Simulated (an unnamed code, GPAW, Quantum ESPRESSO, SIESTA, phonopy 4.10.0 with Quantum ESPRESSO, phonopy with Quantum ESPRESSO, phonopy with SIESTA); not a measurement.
## KAg (Pm-3m): zone-centre modes from displaced atoms

Aim: the zone-centre modes of KAg (Pm-3m) from the forces on displaced atoms, in more than one program.

Program: Quantum ESPRESSO 7.5. Level of theory: DFT LDA, scalar-relativistic, plane waves, JTH PAW pseudopotentials (first level). Results are calculated unless marked as measured.

The structure was built from a prototype and need not be the compound's stable phase.

**1. Set-up**

It takes space group Pm-3m (No. 221, cubic). Conventional cell: a = 4.394 Å, b = 4.394 Å, c = 4.394 Å, α = 90.00°, β = 90.00°, γ = 90.00°. Ag has 8 K at 3.81 Å nearest. Nearest to K lie 8 Ag at 3.81 Å. Farther neighbours are not listed.

**2. A first look**

A cheap run with smearing and empty bands tells whether the crystal has a gap, which sets the smearing width and the k meshes later on.

This step: DFT LDA, scalar-relativistic, plane waves, PAW; PAW set soft_1 (unnamed code).

Input file input.yaml:

```yaml
crystal:
  lattice:
    - [4.39398282, 0.0, 0.0]
    - [0.0, 4.39398282, 0.0]
    - [0.0, 0.0, 4.39398282]
  atoms:
    - { symbol: Ag, position: [0.0, 0.0, 0.0] }
    - { symbol: K, position: [0.5, 0.5, 0.5] }
kpoints:
  mp_grid: { grid: [4, 4, 4] }
hamiltonian:
  xc: lda
  pseudopotentials: { kind: paw, paw: { folder: soft_1 }, xc_functional: pbe }
scf:
  occupations: { method: gaussian, width: 0.1 }
output:
  forces: true
  stress: true
  eigenvalues: true
```

Started as:

```bash
dft run input.yaml --threads 4 --pin off --max-ram 9216MiB --backend cpu --events-out ev --progress --plain --runs-dir out
```

Numbers of over 12 decimals in the logs are rounded to 6 here.

What it wrote:

```text
Engine: dft, aarch64-unknown-linux-gnu
Pseudopotentials: kind: paw
Pseudopotential: Ag, paw, valence charge 19, recommended cutoff 420 eV (normal), soft_1/Ag.paw
Pseudopotential: K, paw, valence charge 9, recommended cutoff 420 eV (normal), soft_1/K.paw
Functional definition: SPW92
  exchange = slater_x
  correlation = pw_c
Crystal: 2 atoms, lattice volume = 84.835 Å³
Basis set: ecut = 420 eV, 1647 PW (Γ)
Bands: 18, of which v1, the nominal top of the filled ones, is band 14 counted from 1 (13 counted from 0)
Symmetry: 48 space group operations
Space group: Pm-3m (ITA 221), of the structure as read, at distance tolerance 4.4e-5 Å
k-points: 10 of 64
Non-local potential: Ag, projectors of the file, l = 0: 3, l = 1: 2, l = 2: 2, l = 3: 1
Non-local potential: K, projectors of the file, l = 0: 3, l = 1: 2, l = 2: 2
PAW form: soft (Blöchl's): semilocal exchange-correlation on the pseudo side does not see the compensation charge
[...]
E_ewald      = -2504.295571
  E_core_change = 0.982308  (= ΣΔE_core)
  E_smearing   = -0.005915  (= −TS)
  E_closure    = -0.000000  (closes the sum)
  Σ components = -8953.603489   (vs F -8953.603489, Δ=0.00e0)
--- Forces (eV/Å), atoms counted from 1 ---
  atom   1  Ag    -0.00000000     0.00000000     0.00000000
  atom   2  K      0.00000000     0.00000000     0.00000000
  max |Σ_I F_I| component: 1.33e-29 eV/Å
--- Stress (GPa, compression-positive) ---
       -2.812083      -0.000000      -0.000000
        0.000000      -2.812083       0.000000
        0.000000       0.000000      -2.812083
  P = ⅓ Tr σ = -2.8121 GPa (-28.121 kbar)
--- Band table (eV; the first three rows and the last of 10) ---
  k-point 0: bands = [... 10 lower, 0.5784, 0.5784, 0.5784, 0.7995, 7.9525, 7.9525, 8.8292, 8.8292]
  k-point 1: bands = [... 10 lower, 0.5516, 0.5516, 0.5842, 1.3394, 5.7491, 8.1121, 8.5734, 8.5734]
  k-point 2: bands = [... 10 lower, 0.5252, 0.5252, 0.5900, 2.4698, 3.7420, 8.3107, 8.3523, 8.3523]
  k-point 9: bands = [... 10 lower, 0.4415, 0.6895, 0.6895, 4.8549, 5.6544, 5.6544, 5.6544, 9.0853]
[key lines of the parts left out:]
SCF converged after 8 iterations
Free energy (F): -8953.603489 eV
Fermi energy:    3.791026 eV
```

Elapsed: 0.48 s, on 4 threads of Arm Neoverse V1, shared host; peak memory 0.3 GiB; 1.3 s of CPU time.

Numbers from this step:

| Quantity | Value |
| --- | --- |
| pressure | -2.812 GPa |
| volume per atom | 42.42 Å³ |
| gap on the k-mesh | 0 eV |

No gap opens on this mesh, so smearing is kept; the start stands at -2.8 GPa.

**3. The level's own cell, Quantum ESPRESSO LDA**

A level has its own equilibrium cell, which is sought here; levels that aren't relaxed below take the first one's cell. Plane waves with JTH PAW potentials: the basis doesn't move with the atoms and converges with the cutoff.

This step: DFT LDA, scalar-relativistic, plane waves, JTH PAW pseudopotentials (Quantum ESPRESSO 7.5).

Input file relax.py:

```python
import os
import numpy as np
from ase.io import read, write
from ase.calculators.espresso import Espresso, EspressoProfile
from ase.constraints import FixSymmetry
from ase.optimize import BFGS
from ase.filters import FrechetCellFilter

def calculator(label):
    return Espresso(profile=EspressoProfile(command='mpirun -n 4 pw.x -nk 4', pseudo_dir=os.path.abspath('pseudo')), directory=label,
                    pseudopotentials={'Ag': 'Ag.upf', 'K': 'K.upf'}, kpts=(10, 10, 10),
                    input_data=dict(ecutwfc=54.0, ecutrho=270.0, occupations='smearing', smearing='fd', degauss=0.00735, conv_thr=1e-10,
                                    mixing_beta=0.7, electron_maxstep=200, tprnfor=True, tstress=True, disk_io='none'))

atoms = read('POSCAR')
atoms.set_constraint(FixSymmetry(atoms, symprec=1e-3))
atoms.calc = calculator('relax')
opt = BFGS(FrechetCellFilter(atoms), trajectory='relax.traj')
if not opt.run(fmax=0.002, steps=80):
    raise RuntimeError('relaxation not converged')
print('cell', atoms.cell.cellpar().round(4), 'volume per atom', round(atoms.get_volume() / len(atoms), 4))
```

Input file POSCAR:

```
Ag K 
 1.0000000000000000
     4.3939828199999997    0.0000000000000000    0.0000000000000000
     0.0000000000000000    4.3939828199999997    0.0000000000000000
     0.0000000000000000    0.0000000000000000    4.3939828199999997
 Ag  K  
   1   1
Direct
  0.0000000000000000  0.0000000000000000  0.0000000000000000
  0.5000000000000000  0.5000000000000000  0.5000000000000000
```

Started as:

```bash
python relax.py
```

What it wrote:

```text
[clock times left out]
Step          Energy          fmax
BFGS:    0    -6195.280731        0.765638
BFGS:    1    -6195.305534        0.749501
BFGS:    2    -6195.621875        0.224448
BFGS:    3    -6195.628781        0.192041
BFGS:    4    -6195.638904        0.019018
BFGS:    5    -6195.638991        0.001028
cell [ 3.8572  3.8572  3.8572 90.     90.     90.    ] volume per atom 28.6948
```

Relaxation path:

| step | energy less that of the first step (eV) | volume (Å³) |
| --- | --- | --- |
| 1 | 0.0000 | 84.84 |
| 2 | -0.0248 | 83.45 |
| 3 | -0.3411 | 61.82 |
| 4 | -0.3481 | 54.38 |
| 5 | -0.3582 | 57.70 |
| 6 | -0.3583 | 57.39 |

| cell as run | before | after | change |
| --- | --- | --- | --- |
| a (Å) | 4.394 | 3.857 | -12.2 % |
| b (Å) | 4.394 | 3.857 | -12.2 % |
| c (Å) | 4.394 | 3.857 | -12.2 % |
| volume (Å³/atom) | 42.42 | 28.69 | -32.4 % |

Final coordinates:

```cif
data_structure
_symmetry_space_group_name_H-M 'P 1'
_symmetry_Int_Tables_number 1
_cell_length_a 3.8572
_cell_length_b 3.8572
_cell_length_c 3.8572
_cell_angle_alpha 90.000
_cell_angle_beta 90.000
_cell_angle_gamma 90.000
_cell_volume 57.39
loop_
_atom_site_label
_atom_site_type_symbol
_atom_site_fract_x
_atom_site_fract_y
_atom_site_fract_z
_atom_site_occupancy
Ag1 Ag 0.00000 0.00000 0.00000 1
K2 K 0.50000 0.50000 0.50000 1
```

Numbers from this step:

```
volume per atom : 28.69 Å³
```

The cutoff is raised for this step, since the stress converges more slowly than the forces and a low one would shrink the cell.

**4. Displaced cells, Quantum ESPRESSO LDA (own cell)**

At the zone centre all cells move alike, so single atoms of the unit cell are moved, by 0.02 Å along the few directions that symmetry leaves unlike.

Input file forces.py:

```python
import os
import numpy as np
from ase.io import read, write
from ase.calculators.espresso import Espresso, EspressoProfile
from glob import glob

def calculator(label):
    return Espresso(profile=EspressoProfile(command='mpirun -n 4 pw.x -nk 4', pseudo_dir=os.path.abspath('pseudo')), directory=label,
                    pseudopotentials={'Ag': 'Ag.upf', 'K': 'K.upf'}, kpts=(10, 10, 10),
                    input_data=dict(ecutwfc=40.0, ecutrho=200.0, occupations='smearing', smearing='fd', degauss=0.00735, conv_thr=1e-10,
                                    mixing_beta=0.7, electron_maxstep=200, tprnfor=True, tstress=False, disk_io='none'))

forces = []
for name in sorted(glob('POSCAR-*')):
    atoms = read(name, format='vasp')
    atoms.calc = calculator(name.replace('POSCAR', 'disp'))
    forces.append(atoms.get_forces())
    print(name, 'energy', round(atoms.get_potential_energy(), 6), 'eV  largest force', round(float(abs(forces[-1]).max()), 5), 'eV/A', flush=True)
np.save('forces.npy', np.array(forces))
```

Input file POSCAR:

```
Ag K 
 1.0000000000000000
     3.8572490000000017    0.0000000000000000    0.0000000000000000
     0.0000000000000000    3.8572490000000017    0.0000000000000000
     0.0000000000000000    0.0000000000000000    3.8572490000000017
 Ag  K  
   1   1
Direct
  0.0000000000000000  0.0000000000000000  0.0000000000000000
  0.5000000000000000  0.5000000000000000  0.5000000000000000
```

Input file displace.py:

```python
import phonopy
from phonopy.interface.calculator import read_crystal_structure, write_supercells_with_displacements

cell, info = read_crystal_structure('POSCAR', interface_mode='vasp')
ph = phonopy.Phonopy(cell, supercell_matrix=[1, 1, 1], primitive_matrix='P')
ph.generate_displacements(distance=0.02)
write_supercells_with_displacements('vasp', ph.supercell, ph.supercells_with_displacements)
ph.save('phonopy_disp.yaml')
print(len(ph.supercells_with_displacements), 'displaced supercells of', len(ph.supercell), 'atoms')
```

Started as:

```bash
python displace.py
python forces.py
```

What it wrote:

```text
POSCAR-001 energy -6195.630489 eV  largest force 0.02875 eV/A
POSCAR-002 energy -6195.630489 eV  largest force 0.02875 eV/A
```

The largest force component is 0.029 eV/Å. The forces are taken at 40 Ry, well under the cutoff of the relaxation, so they carry a larger basis error.

**5. From forces to phonons, Quantum ESPRESSO LDA (own cell)**

Forces over shifts give the constants, symmetry fills in the rest, and the drift of the forces is removed so that the acoustic modes vanish at Γ.

Input file phonons.py:

```python
import numpy as np
import phonopy

ph = phonopy.load('phonopy_disp.yaml', produce_fc=False, is_nac=False)
f = np.load('forces.npy')
ph.forces = f - f.mean(axis=1, keepdims=True)
ph.produce_force_constants()
ph.symmetrize_force_constants()
ph.run_qpoints([[0, 0, 0]])
print('THz', np.round(ph.qpoints.frequencies[0], 3))
ph.set_irreps([0, 0, 0], degeneracy_tolerance=0.05)
ph.show_irreps()
```

Started as:

```bash
python phonons.py
```

What it wrote:

```text
THz [-0.    -0.     0.     3.499  3.499  3.499]

-------------------------------
  Irreducible representations
-------------------------------
q-point: [0. 0. 0.]
Point group: m-3m
Point group at q-point: m-3m

Original rotation matrices:

     1         2         3         4         5         6
 --------  --------  --------  --------  --------  --------
  1  0  0  -1  0  0   0 -1  0   0  1  0  -1  0  0   1  0  0
  0  1  0   0 -1  0   1  0  0  -1  0  0   0 -1  0   0  1  0
  0  0  1   0  0 -1   0  0  1   0  0 -1   0  0  1   0  0 -1

     7         8         9        10        11        12
 --------  --------  --------  --------  --------  --------
  0  1  0   0 -1  0   1  0  0  -1  0  0   0 -1  0   0  1  0
 -1  0  0   1  0  0   0 -1  0   0  1  0  -1  0  0   1  0  0
  0  0  1   0  0 -1   0  0 -1   0  0  1   0  0 -1   0  0  1

    13        14        15        16        17        18
 --------  --------  --------  --------  --------  --------
 -1  0  0   1  0  0   0  1  0   0 -1  0   0  0  1   0  0 -1
  0  1  0   0 -1  0   1  0  0  -1  0  0   1  0  0  -1  0  0
  0  0 -1   0  0  1   0  0 -1   0  0  1   0  1  0   0 -1  0

    19        20        21        22        23        24
 --------  --------  --------  --------  --------  --------
  0  0  1   0  0 -1   0  0  1   0  0 -1   0  0  1   0  0 -1
  0 -1  0   0  1  0  -1  0  0   1  0  0   0  1  0   0 -1  0
  1  0  0  -1  0  0   0 -1  0   0  1  0  -1  0  0   1  0  0

    25        26        27        28        29        30
 --------  --------  --------  --------  --------  --------
  0  0 -1   0  0  1   0  0 -1   0  0  1   0  0 -1   0  0  1
  1  0  0  -1  0  0   0 -1  0   0  1  0  -1  0  0   1  0  0
  0 -1  0   0  1  0  -1  0  0   1  0  0   0  1  0   0 -1  0

    31        32        33        34        35        36
 --------  --------  --------  --------  --------  --------
  0  0 -1   0  0  1   0  1  0   0 -1  0   1  0  0  -1  0  0
[...]
37        38        39        40        41        42
 --------  --------  --------  --------  --------  --------
[...]
43        44        45        46        47        48
 --------  --------  --------  --------  --------  --------
[...]
Transformation matrix:

 1.000  0.000  0.000
 0.000  1.000  0.000
 0.000  0.000  1.000

Rotation matrices after transformation matrix:

     E         i        C4        S4       C4^2       sgh
 --------  --------  --------  --------  --------  --------
[...]
C4        S4       C4^2       sgh       C2        sgd
 --------  --------  --------  --------  --------  --------
[...]
C4^2       sgh       C2        sgd       C3        S6
 --------  --------  --------  --------  --------  --------
[...]
C2        sgd       C3        S6        C4        S4
 --------  --------  --------  --------  --------  --------
[...]
C3        S6        C2        sgd       C3        S6
 --------  --------  --------  --------  --------  --------
[...]
C4        S4        C3        S6        C4        S4
 --------  --------  --------  --------  --------  --------
[...]
0  1  0   0 -1  0   0  0  1   0  0 -1   0  0  1   0  0 -1
  1  0  0  -1  0  0   1  0  0  -1  0  0   0 -1  0   0  1  0

    C3        S6        C2        sgd       C3        S6
 --------  --------  --------  --------  --------  --------
  0 -1  0   0  1  0  -1  0  0   1  0  0   0 -1  0   0  1  0
  0  0  1   0  0 -1   0  0  1   0  0 -1   0  0 -1   0  0  1
 -1  0  0   1  0  0   0  1  0   0 -1  0   1  0  0  -1  0  0

    C2        sgd       C3        S6        C4        S4
 --------  --------  --------  --------  --------  --------
 -1  0  0   1  0  0   0  1  0   0 -1  0   1  0  0  -1  0  0
  0  0 -1   0  0  1   0  0 -1   0  0  1   0  0 -1   0  0  1
  0 -1  0   0  1  0  -1  0  0   1  0  0   0  1  0   0 -1  0

Character table:

  1 (  -0.000): T1u
    ( 3,   0.0) ( 3, 180.0) ( 1,   0.0) ( 1, 180.0) ( 1, 180.0) ( 1,   0.0)
    ( 1,   0.0) ( 1, 180.0) ( 1, 180.0) ( 1,   0.0) ( 1, 180.0) ( 1,   0.0)
    ( 1, 180.0) ( 1,   0.0) ( 1, 180.0) ( 1,   0.0) ( 0,   0.0) ( 0,   0.0)
    ( 1, 180.0) ( 1,   0.0) ( 0,   0.0) ( 0,   0.0) ( 1,   0.0) ( 1, 180.0)
    ( 0,   0.0) ( 0,   0.0) ( 1, 180.0) ( 1,   0.0) ( 0,   0.0) ( 0,   0.0)
    ( 1,   0.0) ( 1, 180.0) ( 0,   0.0) ( 0,   0.0) ( 1,   0.0) ( 1, 180.0)
    ( 0,   0.0) ( 0,   0.0) ( 1, 180.0) ( 1,   0.0) ( 0,   0.0) ( 0,   0.0)
    ( 1, 180.0) ( 1,   0.0) ( 0,   0.0) ( 0,   0.0) ( 1,   0.0) ( 1, 180.0)

  4 (   3.499): T1u
    ( 3,   0.0) ( 3, 180.0) ( 1,   0.0) ( 1, 180.0) ( 1, 180.0) ( 1,   0.0)
    ( 1,   0.0) ( 1, 180.0) ( 1, 180.0) ( 1,   0.0) ( 1, 180.0) ( 1,   0.0)
    ( 1, 180.0) ( 1,   0.0) ( 1, 180.0) ( 1,   0.0) ( 0,   0.0) ( 0,   0.0)
    ( 1, 180.0) ( 1,   0.0) ( 0,   0.0) ( 0,   0.0) ( 1,   0.0) ( 1, 180.0)
    ( 0,   0.0) ( 0,   0.0) ( 1, 180.0) ( 1,   0.0) ( 0,   0.0) ( 0,   0.0)
    ( 1,   0.0) ( 1, 180.0) ( 0,   0.0) ( 0,   0.0) ( 1,   0.0) ( 1, 180.0)
    ( 0,   0.0) ( 0,   0.0) ( 1, 180.0) ( 1,   0.0) ( 0,   0.0) ( 0,   0.0)
    ( 1, 180.0) ( 1,   0.0) ( 0,   0.0) ( 0,   0.0) ( 1,   0.0) ( 1, 180.0)
```

Worked out from the results:

```
highest optical zone-centre mode (no LO-TO term) : 116.7 cm⁻¹
lowest optical zone-centre mode                  : 116.7 cm⁻¹
```

No LO-TO term; unit eigenvectors of the mass-weighted matrix. Modes at Γ, with each element's share of the kinetic energy:

| mode | frequency (cm⁻¹) | symmetry | Ag % | K % |
| --- | --- | --- | --- | --- |
| 1 | 0.0 | T1u | 73 | 27 |
| 2 | 0.0 | T1u | 73 | 27 |
| 3 | 0.0 | T1u | 73 | 27 |
| 4 | 116.7 | T1u | 27 | 73 |
| 5 | 116.7 | T1u | 27 | 73 |
| 6 | 116.7 | T1u | 27 | 73 |

Displacements in mode 6 (116.7 cm⁻¹), the largest set to 1:
```
Ag1  0.00  0.00 -0.36
K2   0.00  0.00  1.00
```

The lowest optical mode at Γ lies at 117 cm⁻¹.

**6. Forces on displaced atoms, SIESTA LDA SZP**

Strictly confined atomic orbitals (SZP) keep the basis small; forces then carry an error of the basis and a ripple from the real-space grid.

This step: DFT LDA, numerical atomic orbitals (SZP), PseudoDojo norm-conserving pseudopotentials converted to PSML (SIESTA 5.4.2).

Input file forces.py:

```python
import os
import numpy as np
from ase.io import read, write
from ase.units import Rydberg
from ase.calculators.siesta import Siesta
from ase.calculators.siesta.parameters import Species
from glob import glob

def calculator(label):
    return Siesta(label='siesta', directory=label, command='mpirun -n 4 siesta < PREFIX.fdf > PREFIX.out', xc='PW92', basis_set='SZP',
                  energy_shift=0.01 * Rydberg, mesh_cutoff=800 * Rydberg, spin='non-polarized', pseudo_path=os.path.abspath('pseudo'), symlink_pseudos=True,
                  species=[Species(symbol=e, basis_set='SZP', pseudopotential=e + '.psml') for e in ['Ag', 'K']],
                  fdf_arguments={'kgrid.MonkhorstPack': ['12 0 0 0.0', '0 12 0 0.0', '0 0 12 0.0'], 'SCF.DM.Tolerance': 1e-6, 'MaxSCFIterations': 200, 'SCF.MustConverge': True,
                                 'ElectronicTemperature': '0.1 eV', 'SCF.Mixer.Weight': 0.2, 'SCF.Mixer.History': 8, 'Diag.ParallelOverK': True,
                                 'Grid.CellSampling': ['0.5 0.5 0.0', '0.5 0.0 0.5', '0.0 0.5 0.5']})

forces = []
for name in sorted(glob('POSCAR-*')):
    atoms = read(name, format='vasp')
    atoms.calc = calculator(name.replace('POSCAR', 'disp'))
    forces.append(atoms.get_forces())
    print(name, 'energy', round(atoms.get_potential_energy(), 6), 'eV  largest force', round(float(abs(forces[-1]).max()), 5), 'eV/A', flush=True)
np.save('forces.npy', np.array(forces))
```

POSCAR is that of step 4.

displace.py is that of step 4.

Started as:

```bash
python displace.py
python forces.py
```

What it wrote:

```text
POSCAR-001 energy -5027.951283 eV  largest force 0.03926 eV/A
POSCAR-002 energy -5027.951281 eV  largest force 0.03937 eV/A
```

Numbers from this step:

```
net force left over, by displaced cell : 9.00e-5, 1.40e-4 eV/Å
```

The largest force component is 0.039 eV/Å.

(Part 1 of 2 ends here.)

[Host names and launcher messages were left out of these logs when they were recorded.]

[Logs are printed without paths, hosts, clocks, repeated set-up lines and the standing remarks that a program may print on its own settings, such as how far it seeks lower states.]

[Hosts, paths, dates, database ids (printed as entryN), source tags and the programs' standing remarks are cut or masked in the printed files.]
